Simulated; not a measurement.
# What PbF2 (model cell, started as rutile) distorts into

Aim: this structure of PbF2 (model cell, started as rutile) is to be tested for unstable modes, and one is followed downhill.

Calculated with an electronic-structure code; DFT PBEsol, scalar-relativistic, plane waves, PAW.

The structure was built from a prototype and need not be the compound's stable phase.

### Step 1. The starting structure

It takes space group P4_2/mnm (No. 136, tetragonal). Conventional cell: a = 5.596 Å, b = 5.596 Å, c = 3.888 Å, α = 90.00°, β = 90.00°, γ = 90.00°. Pb has 6 F at 2.44 to 2.47 Å nearest. Nearest to F lie 3 Pb at 2.44 to 2.47 Å. Farther neighbours and most contacts between anions are not listed.

### Step 2. Response at finite wavevector

The cell comes from relaxations at this level that are not shown. The mesh has a single point along some directions, so zone-edge points there are not solved. Linear response on a 1×1×2 q mesh gives force constants as far as a supercell of that size would, and the tensors from the zone-centre run are typed in so that the long-range dipole term is interpolated apart.

Contents of input.yaml:

```yaml
crystal:
  lattice:
    - [5.5955789177, 0.0, 0.0]
    - [0.0, 5.5955789177, 0.0]
    - [0.0, 0.0, 3.8880504769]
  atoms:
    - { symbol: Pb, position: [0.0, 0.0, 0.0] }
    - { symbol: Pb, position: [0.5, 0.5, 0.5] }
    - { symbol: F, position: [0.307730761, 0.307730761, 0.0] }
    - { symbol: F, position: [0.692269239, 0.692269239, 0.0] }
    - { symbol: F, position: [0.807730761, 0.192269239, 0.5] }
    - { symbol: F, position: [0.192269239, 0.807730761, 0.5] }
kpoints:
  mp_grid: { grid: [4, 4, 6] }
hamiltonian:
  xc: pbesol
scf:
  occupations: { method: fixed }
output:
  eigenvalues: true
phonons:
  method: dfpt
  qmesh: [1, 1, 2]
  temperatures: { t_max: 1000, t_step: 50 }
  qpath:
    path:
      - [[0.0, 0.0, 0.0], [0.0, 0.5, 0.0], [0.5, 0.5, 0.0], [0.0, 0.0, 0.0], [0.0, 0.0, 0.5], [0.0, 0.5, 0.5], [0.5, 0.5, 0.5], [0.0, 0.0, 0.5]]
      - [[0.0, 0.5, 0.0], [0.0, 0.5, 0.5]]
      - [[0.5, 0.5, 0.0], [0.5, 0.5, 0.5]]
    npoints: 10
  non_analytic_term:
    high_frequency_dielectric_tensor: [[3.0708, 0.0, 0.0], [0.0, 3.0708, 0.0], [0.0, 0.0, 3.2795]]
    born_effective_charges:
      - { species: Pb, tensor: [[2.8893, 0.4633, 0.0], [0.4633, 2.8893, 0.0], [0.0, 0.0, 3.5877]] }
      - { species: Pb, tensor: [[2.8893, -0.4633, 0.0], [-0.4633, 2.8893, 0.0], [0.0, 0.0, 3.5877]] }
      - { species: F, tensor: [[-1.4446, -0.9862, 0.0], [-0.9862, -1.4446, 0.0], [0.0, 0.0, -1.7939]] }
      - { species: F, tensor: [[-1.4446, -0.9862, 0.0], [-0.9862, -1.4446, 0.0], [0.0, 0.0, -1.7939]] }
      - { species: F, tensor: [[-1.4446, 0.9862, 0.0], [0.9862, -1.4446, 0.0], [0.0, 0.0, -1.7939]] }
      - { species: F, tensor: [[-1.4446, 0.9862, 0.0], [0.9862, -1.4446, 0.0], [0.0, 0.0, -1.7939]] }
    source: "zone-centre run at this cell"
```

Command:

```bash
$ dft run input.yaml --threads 8 --pin off --max-ram 14336MiB --backend cpu --events-out ev --progress --plain --runs-dir out
```

Numbers of over 12 decimals in the logs are rounded to 6 here.

Output:

```text
Warning: phonons: the dynamical matrix that this run interpolates holds no multipole term above the dipole-dipole one, and a site of this crystal is no centre of inversion, so its interpolated transverse optical and acoustic branches and sound speeds can stay off near Gamma, and the density of states and the thermodynamics with them. What a run solves at a wave vector of phonons.qpoints, Gamma apart, where the deck admits one, is free of this, and under fd what a larger phonons.supercell samples
Engine: dft, aarch64-unknown-linux-gnu
Pseudopotentials: kind: paw
Pseudopotential: Pb, paw, valence charge 14, recommended cutoff 420 eV (normal), Pb.paw
Pseudopotential: F, paw, valence charge 7, recommended cutoff 420 eV (normal), F.paw
Functional definition: PBEsol
  exchange = pbesol_x
  correlation = pbesol_c
Crystal: 6 atoms, lattice volume = 121.737 Å³
Basis set: ecut = 420 eV, 2401 PW (Γ), exchange–correlation on 80×80×60 points (8 copies of the dense FFT grid, shifted against one another)
Bands: 34, of which v1, the nominal top of the filled ones, is band 28 counted from 1 (27 counted from 0)
Symmetry: 16 space group operations
k-points: 24 of 96
Non-local potential: Pb, projectors of the file, l = 0: 2, l = 1: 2, l = 2: 2, l = 3: 2
Non-local potential: F, projectors of the file, l = 0: 2, l = 1: 2, l = 2: 1
PAW form: soft (Blöchl's): semilocal exchange-correlation on the pseudo side does not see the compensation charge
PAW frozen core: Pb, regenerated for the run's functional, and the local potential with it (the file was generated under x = pbe(κ = 0.804, μ = 0.219515), c = pbe(β = 0.066725))
PAW frozen core: F, regenerated for the run's functional, and the local potential with it (the file was generated under x = pbe(κ = 0.804, μ = 0.219515), c = pbe(β = 0.066725))
PAW one-centre angular grid: Pb, 590 points (default); XC on 64 Gauss nodes
PAW one-centre angular grid: F, 110 points (default); XC on 64 Gauss nodes
Initial density: superposition of atomic densities (neutral atoms: chi_scale 0, normalization atom), corrected by the library's trained network
Initial wavefunctions: pseudopotential atomic-orbital guess
Functional: x = pbesol(κ = 0.804, μ = 0.123457), c = pbesol(β = 0.046)
SCF iter   1: F=—  HF=-26714.058298 eV  |F-HF|=—  |Δ(HF+E_count)|=         —  Δρ=1.19e-2  dr2=1.15e-1  ethr=1.77e-3  ⟨swp⟩=5.0  Hψ=2855  notcnv=0  defer=92
preconditioner: auto → Resta (q_TF=auto, 2.397 Å⁻¹)  ε∞=3.5  [insulator: Δε(μ)=3.527 eV  Ē_g=15.775 eV  n_scr=30 (ndim 8)  ℏωp=25.2 eV  f_vac=0.219  ε∞_Penn≈3.5]
SCF iter   2: F=—  HF=-26714.032529 eV  |F-HF|=—  |Δ(HF+E_count)|=   2.58e-2  Δρ=3.54e-3  dr2=7.54e-3  ethr=2.05e-4  ⟨swp⟩=2.1  Hψ=1725  notcnv=0  defer=94
SCF iter   3: F=—  HF=-26714.030703 eV  |F-HF|=—  |Δ(HF+E_count)|=   1.83e-3  Δρ=6.57e-4  dr2=3.62e-4  ethr=1.35e-5  ⟨swp⟩=2.0  Hψ=1306  notcnv=0  defer=95
SCF iter   4: F=—  HF=-26714.030809 eV  |F-HF|=—  |Δ(HF+E_count)|=   1.06e-4  Δρ=1.14e-4  dr2=1.78e-5  ethr=6.46e-7  ⟨swp⟩=2.0  Hψ=1400  notcnv=0  defer=95
SCF iter   5: F=—  HF=-26714.030824 eV  |F-HF|=—  |Δ(HF+E_count)|=   1.54e-5  Δρ=2.35e-5  dr2=8.53e-7  ethr=3.17e-8  ⟨swp⟩=2.0  Hψ=1111  notcnv=0  defer=52
SCF iter   6: F=—  HF=-26714.030824 eV  |F-HF|=—  |Δ(HF+E_count)|=   1.37e-7  Δρ=8.31e-6  dr2=1.20e-7  ethr=1.52e-9  ⟨swp⟩=3.0  Hψ=1344  notcnv=0  defer=41
SCF iter   7: F=—  HF=-26714.030824 eV  |F-HF|=—  |Δ(HF+E_count)|=   2.71e-7  Δρ=2.00e-6  dr2=5.31e-9  ethr=2.14e-10  ⟨swp⟩=2.0  Hψ=1104  notcnv=0  defer=41
SCF iter   8: F=—  HF=-26714.030824 eV  |F-HF|=—  |Δ(HF+E_count)|=   1.53e-8  Δρ=4.80e-7  dr2=3.13e-10  ethr=9.47e-12  ⟨swp⟩=2.0  Hψ=1391  notcnv=0  defer=41
SCF iter   9: F=—  HF=-26714.030824 eV  |F-HF|=—  |Δ(HF+E_count)|=  2.76e-10  Δρ=7.95e-8  dr2=1.14e-11  ethr=1.00e-12  ⟨swp⟩=2.0  Hψ=1336  notcnv=0  defer=41
SCF iter  10: F=-26714.030824 eV  HF=-26714.030824 eV  |F-HF|=3.64e-12  |Δ(HF+E_count)|=  2.55e-11  Δρ=2.09e-8  dr2=6.78e-13  ethr=1.00e-12  ⟨swp⟩=11.2  Hψ=4509  notcnv=0
SCF 1 converged in 10 iterations: F = -26714.030824 eV  dr2 = 6.78e-13
  greatest PAW one-centre occupation: 0.985 electrons in one spin orbital (limit 2), on the Pb atom at site 0 (counted from 0), in its partial waves of l = 2
NSCF: frozen V_eff on 24 k-points
NSCF: frozen V_eff on 40 k-points
DFPT response loops at q = (0, 0, 0) (fractional): preconditioner auto → none (the input reference at scf.mixing.eps_inf says where Resta's filter doesn't serve); β = 0.50; Broyden in place of MSR1
NSCF: frozen V_eff on 80 k-points
DFPT response loops at q = (0, 0, -0.5) (fractional): mixed as the last ones told, above
SCF converged after 10 iterations
Free energy (F): -26714.030824 eV
Harris-Foulkes:  -26714.030824 eV  (|F-HF|=3.64e-12)
Internal energy: -26714.030824 eV  (E = F + TS)
E sigma→0 (E₀):  -26714.030824 eV
Fermi energy:    3.753022 eV
--- Per-component energies (eV) ---
  E_band       = -349.841249
  E_kinetic    = 1394.211763
  E_local      = -5115.197454  (includes V_loc(G=0)·N_el)
  E_nonlocal   = 999.885371
  E_hartree    = 1980.674279
  E_xc         = -753.409656
  E_vxc        = -671.313741  (∫ρ·V_xc dr)
  E_paw        = -21276.977511  (= ΣΔE_a)
  E_vpaw       = -918.783881  (= ΣTr[D̂ρ^β])
  E_aug_tail   = 0.008158  (compensation charges beyond the density's cutoff)
  E_ewald      = -3943.519778
  E_core_change = 0.294004  (= ΣΔE_core)
  E_smearing   = -0.000000  (= −TS)
  E_closure    = -0.000000  (closes the sum)
  Σ components = -26714.030824   (vs F -26714.030824, Δ=0.00e0)
--- Band table (eV; the first three rows and the last of 24) ---
  k-point 0: bands = [... 24 lower, 1.3158, 1.3158, 1.5627, 3.7050, 7.5030, 7.5030, 10.6994, 10.6994, ... 2 higher]
  k-point 1: bands = [... 24 lower, 1.3176, 1.4818, 1.5106, 3.7530, 7.9725, 7.9725, 9.8319, 10.6956, ... 2 higher]
  k-point 2: bands = [... 24 lower, 1.2741, 1.3666, 2.4597, 3.7042, 8.9481, 9.0046, 9.0046, 9.6719, ... 2 higher]
  k-point 23: bands = [... 24 lower, 1.3500, 1.3500, 2.9253, 2.9253, 9.1266, 9.1266, 9.3628, 9.3628, ... 2 higher]
--- Phonons (Γ-DFPT): 4 representative perturbations + reference (Σ response iterations 13) ---
  ASR residual: 1.997e-5 → 0.000e0 eV/Å²; symmetrization residual: 6.455e-6 eV/Å²
  ASR residual per site (eV/Å²): 1.90e-5 1.90e-5 2.00e-5 2.00e-5 2.00e-5 2.00e-5
  Γ frequencies (cm⁻¹): 0.00 0.00 0.00 39.56 45.44 45.44 48.08 72.72 114.17 114.17 115.03 151.61 161.06 161.06 221.76 221.76 292.60 371.31
--- Phonons (arbitrary-q DFPT): 2 irreducible q on the 1×1×2 mesh ---
  q = [0.0000, 0.0000, 0.0000] (star 1, of the zone-centre solve; hermiticity 2.27e-6, symmetrization 2.36e-12): -0.00 -0.00 0.00 39.56 45.44 45.44 48.08 72.72 114.17 114.17 115.03 151.61 161.06 161.06 221.76 221.76 292.60 371.31
  q = [0.0000, 0.0000, -0.5000] (star 1, 4 solved perturbations in 136 linear systems a pass and spin channel, the states on 40 of 96 k-point pairs; hermiticity 2.01e-6, symmetrization 1.01e-12): -59.57 -59.57 65.61 65.61 75.30 75.30 100.42 100.42 117.24 117.24 117.48 117.48 198.95 198.95 226.12 226.12 328.01 328.01
  sum rule: each row above includes the acoustic sum rule's correction from the zone centre's row sums; it moved no ω² by more than (0.70 cm⁻¹)²
  mesh force constants: q→R imaginary residual 0.00e0; ASR residual 1.997e-5 → 0.000e0 eV/Å²; symmetrization residual 2.665e-15 eV/Å²
  interpolated dispersion: 94 rows × 18 modes
  density of states and harmonic sums: on the 11×11×16 q-mesh, interpolated from the force constants of a 1×1×2 supercell (with the dipole–dipole term of supplied tensors)
  largest difference from the sums on the solved wave vectors: F 4.22e-1 eV, S 5.89e-4 and C_V 1.65e-4 eV/K
  zero-point energy: 0.154670 eV/cell   skipped modes (ω ≤ 0): 125, of them read as no rigid motion or as one in doubt: 122 (5.713e-1 modes/cell left out, lowest -59.57 cm⁻¹)   left out of the sums: 3.18e-2 of the cell's modes: C_V's classical limit lies that fraction below 3 k_B per atom; for a crystal, a wire or a layer, F and S can be off by more, and a phonons.interpolated_qmesh denser along its periods is the remedy for the sampling
```

Wall time 18 s (8 threads of Arm Neoverse V2, shared host); peak memory 0.97 GiB; 2.2 min of CPU time.

This step gave:

* gap on the k-mesh: 3.629 eV
* volume per atom: 20.29 Å³
* sum-rule residual before enforcement: 2.00e-5 eV/Å²
* point group: 4/mmm
* highest optical mode at the zone centre (no LO-TO term): 371.3 cm⁻¹
* lowest optical zone-centre mode: 39.56 cm⁻¹
* lowest mode on the q mesh (acoustic modes at Γ apart): -59.57 cm⁻¹
* highest frequency at a solved wavevector (no LO-TO term at Γ): 371.3 cm⁻¹

Frequencies (cm⁻¹) solved at each irreducible wavevector; negative means imaginary. Frequencies by wavevector, by row:

| q in reciprocal lattice units | star | mode 1 | mode 2 | mode 3 | mode 4 | mode 16 | mode 17 | mode 18 |
| --- | --- | --- | --- | --- | --- | --- | --- | --- |
| 0 0 0 | 1 | 0 | 0 | 0 | 39.6 | 221.8 | 292.6 | 371.3 |
| 0 0 -0.5 | 1 | -59.6 | -59.6 | 65.6 | 65.6 | 226.1 | 328 | 328 |

Symmetry leaves 2 wavevectors to solve. The lowest mode among them, the acoustic zeros apart, lies at q = (0, 0, -0.5) and is imaginary, 59.6i cm⁻¹, so the energy falls along it.

### Step 3. The mode frozen in, largest atomic shift 0 Å

The mode followed lies at q = (0, 0, -0.5) with frequency 59.6i cm⁻¹ and is 2-fold degenerate, the softest among the wavevectors solved. At small amplitude the distorted cell has space group no. 96 by a symmetry search on the positions. The undistorted cell that holds it gives the zero of energy on the same k mesh.

System of this step: PbF2 (model cell, started as rutile). Symmetry: P4_2/mnm, No. 136, tetragonal system. Conventional cell: a = 5.596 Å, b = 5.596 Å, c = 3.888 Å, α = 90.00°, β = 90.00°, γ = 90.00°. Nearest to Pb lie 6 F at 2.44 to 2.47 Å. Nearest to F lie 3 Pb at 2.44 to 2.47 Å. Farther neighbours and most contacts between anions are not listed.

Contents of input.yaml:

```yaml
crystal:
  lattice:
    - [5.5955789177, 0.0, 0.0]
    - [0.0, 5.5955789177, 0.0]
    - [0.0, 0.0, 7.7761009538]
  atoms:
    - { symbol: Pb, position: [0.0, 0.0, 0.0] }
    - { symbol: Pb, position: [0.0, 0.0, 0.5] }
    - { symbol: Pb, position: [0.5, 0.5, 0.25] }
    - { symbol: Pb, position: [0.5, 0.5, 0.75] }
    - { symbol: F, position: [0.307730761, 0.307730761, 0.0] }
    - { symbol: F, position: [0.307730761, 0.307730761, 0.5] }
    - { symbol: F, position: [0.692269239, 0.692269239, 0.0] }
    - { symbol: F, position: [0.692269239, 0.692269239, 0.5] }
    - { symbol: F, position: [0.807730761, 0.192269239, 0.25] }
    - { symbol: F, position: [0.807730761, 0.192269239, 0.75] }
    - { symbol: F, position: [0.192269239, 0.807730761, 0.25] }
    - { symbol: F, position: [0.192269239, 0.807730761, 0.75] }
kpoints:
  mp_grid: { grid: [4, 4, 4] }
hamiltonian:
  xc: pbesol
scf:
  occupations: { method: gaussian, width: 0.02 }
output:
  forces: true
  stress: true
  eigenvalues: true
```

Output:

```text
[...]
Crystal: 12 atoms, lattice volume = 243.474 Å³
Basis set: ecut = 420 eV, 4773 PW (Γ), exchange–correlation on 80×80×108 points (8 copies of the dense FFT grid, shifted against one another)
Bands: 68, of which v1, the nominal top of the filled ones, is band 56 counted from 1 (55 counted from 0)
Symmetry: 32 space group operations
[...]
k-points: 18 of 64
[...]
k-point 0: bands = [... 52 lower, 1.5626, 3.2820, 3.2820, 3.7050, 7.5030, 7.5030, 8.8926, 8.8926, ... 5 higher]
  k-point 1: bands = [... 52 lower, 1.5332, 2.6934, 3.6398, 3.7371, 7.7771, 7.7771, 8.8504, 9.2718, ... 5 higher]
  k-point 2: bands = [... 52 lower, 1.9650, 1.9650, 3.7616, 3.7616, 8.4602, 8.4602, 8.4602, 8.4602, ... 5 higher]
  k-point 17: bands = [... 52 lower, 2.8027, 2.8027, 2.8027, 2.8027, 8.1511, 8.1511, 8.1511, 8.1511, ... 5 higher]
[key lines of the parts left out:]
SCF converged after 7 iterations
Free energy (F): -53428.061617 eV
Fermi energy:    5.571838 eV
P = ⅓ Tr σ = -0.0038 GPa (-0.038 kbar)
```

The job ended after 2.1 s (8 threads; peak memory 1.1 GiB; 15 s of CPU time).

Numbers from this step:

- pressure: -0.003758 GPa
- gap on the k-mesh: 3.620 eV
- energy from the undistorted cell: 0 meV/atom

At this level the gap is 3.62 eV on the k-mesh of the self-consistent run, which can miss the band edges.

### Step 4. The mode frozen in, largest atomic shift 0.32 Å

The atoms are moved along the unstable eigenvector, the largest shift by 0.32 Å, with the cell fixed.

Contents of input.yaml:

```yaml
crystal:
  lattice:
    - [5.5955789177, 0.0, 0.0]
    - [0.0, 5.5955789177, 0.0]
    - [0.0, 0.0, 7.7761009538]
  atoms:
    - { symbol: Pb, position: [-0.0079427055, 0.0079427055, 0.0] }
    - { symbol: Pb, position: [0.0079427055, -0.0079427055, 0.5] }
    - { symbol: Pb, position: [0.5079427055, 0.5079427055, 0.25] }
    - { symbol: Pb, position: [0.4920572945, 0.4920572945, 0.75] }
    - { symbol: F, position: [0.3308032295, 0.2846582925, 0.0337959966] }
    - { symbol: F, position: [0.2846582925, 0.3308032295, 0.4662040034] }
    - { symbol: F, position: [0.7153417075, 0.6691967705, -0.0337959966] }
    - { symbol: F, position: [0.6691967705, 0.7153417075, 0.5337959966] }
    - { symbol: F, position: [0.7846582925, 0.1691967705, 0.2837959966] }
    - { symbol: F, position: [0.8308032295, 0.2153417075, 0.7162040034] }
    - { symbol: F, position: [0.1691967705, 0.7846582925, 0.2162040034] }
    - { symbol: F, position: [0.2153417075, 0.8308032295, 0.7837959966] }
kpoints:
  mp_grid: { grid: [4, 4, 4] }
hamiltonian:
  xc: pbesol
scf:
  occupations: { method: gaussian, width: 0.02 }
output:
  forces: true
  stress: true
  eigenvalues: true
```

Output:

```text
[...]
Crystal: 12 atoms, lattice volume = 243.474 Å³
Basis set: ecut = 420 eV, 4773 PW (Γ), exchange–correlation on 80×80×108 points (8 copies of the dense FFT grid, shifted against one another)
Bands: 68, of which v1, the nominal top of the filled ones, is band 56 counted from 1 (55 counted from 0)
Symmetry: 8 space group operations
[...]
k-points: 18 of 64
[...]
k-point 0: bands = [... 52 lower, 1.5622, 3.0092, 3.0092, 3.4800, 7.6952, 7.6952, 8.7414, 8.7414, ... 5 higher]
  k-point 1: bands = [... 52 lower, 1.5347, 2.5428, 3.3352, 3.5007, 7.8726, 7.9918, 8.7758, 9.0863, ... 5 higher]
  k-point 2: bands = [... 52 lower, 1.9632, 1.9632, 3.4907, 3.4907, 8.4272, 8.4272, 8.6455, 8.6455, ... 5 higher]
  k-point 17: bands = [... 52 lower, 2.7051, 2.7051, 2.7051, 2.7051, 8.0649, 8.0649, 8.0649, 8.0649, ... 5 higher]
[key lines of the parts left out:]
SCF converged after 7 iterations
Free energy (F): -53428.110155 eV
Fermi energy:    5.403847 eV
P = ⅓ Tr σ = -0.6415 GPa (-6.415 kbar)
```

It took 2.6 s on 8 threads; peak memory 0.94 GiB.

This step gave:

| Quantity | Value |
| --- | --- |
| pressure | -0.6415 GPa |
| gap on the k-mesh | 3.806 eV |
| energy from the undistorted cell | -4.045 meV/atom |

The energy, extrapolated to zero smearing, is -4.04 meV/atom against the undistorted cell.

The run ends at a pressure of -0.64 GPa, with forces up to 0.13 eV/Å.

### Step 5. Energy along the mode, all amplitudes (two of the runs are shown above)

An imaginary frequency means negative curvature, so the energy should fall and then rise again as anharmonic terms take over.

Numbers from this step:

```yaml
depth_at_the_lowest_point_sampled: 4.045 meV/atom
largest_atomic_shift_at_that_point: 0.32 Å
```

Table of energy from the parent by largest atomic shift:

| largest atomic shift (Å) | energy from the parent (meV/atom) |
| --- | --- |
| 0.000 | 0 |
| 0.040 | -0.158 |
| 0.080 | -0.611 |
| 0.140 | -1.71 |
| 0.220 | -3.36 |
| 0.320 | -4.04 |
| 0.450 | 1.44 |
| 0.600 | 22.8 |

Displacement at unit largest shift by atom:

| atom | x (Å) | y (Å) | z (Å) | size |
| --- | --- | --- | --- | --- |
| Pb1 | -0.139 | 0.139 | 0.000 | 0.197 |
| Pb2 | 0.139 | -0.139 | 0.000 | 0.197 |
| Pb3 | 0.139 | 0.139 | 0.000 | 0.197 |
| Pb4 | -0.139 | -0.139 | 0.000 | 0.197 |
| F5 | 0.403 | -0.403 | 0.821 | 0.999 |
| F6 | -0.403 | 0.403 | -0.821 | 0.999 |
| F7 | 0.403 | -0.403 | -0.821 | 0.999 |
| F8 | -0.403 | 0.403 | 0.821 | 0.999 |
| F9 | -0.403 | -0.403 | 0.821 | 0.999 |
| F10 | 0.403 | 0.403 | -0.821 | 0.999 |
| F11 | -0.403 | -0.403 | -0.821 | 0.999 |
| F12 | 0.403 | 0.403 | 0.821 | 0.999 |

The lowest of the steps tried is at 0.32 Å, 4.04 meV/atom below the parent; the bottom of the well need not coincide with a step.

(Part 1 of 2 ends here.)

[Logs are printed without paths, hosts, clocks, repeated set-up lines and the standing remarks that a program may print on its own settings, such as how far it seeks lower states.]

[Hosts, paths, dates, database ids (printed as entryN), source tags and the programs' standing remarks are cut or masked in the printed files.]
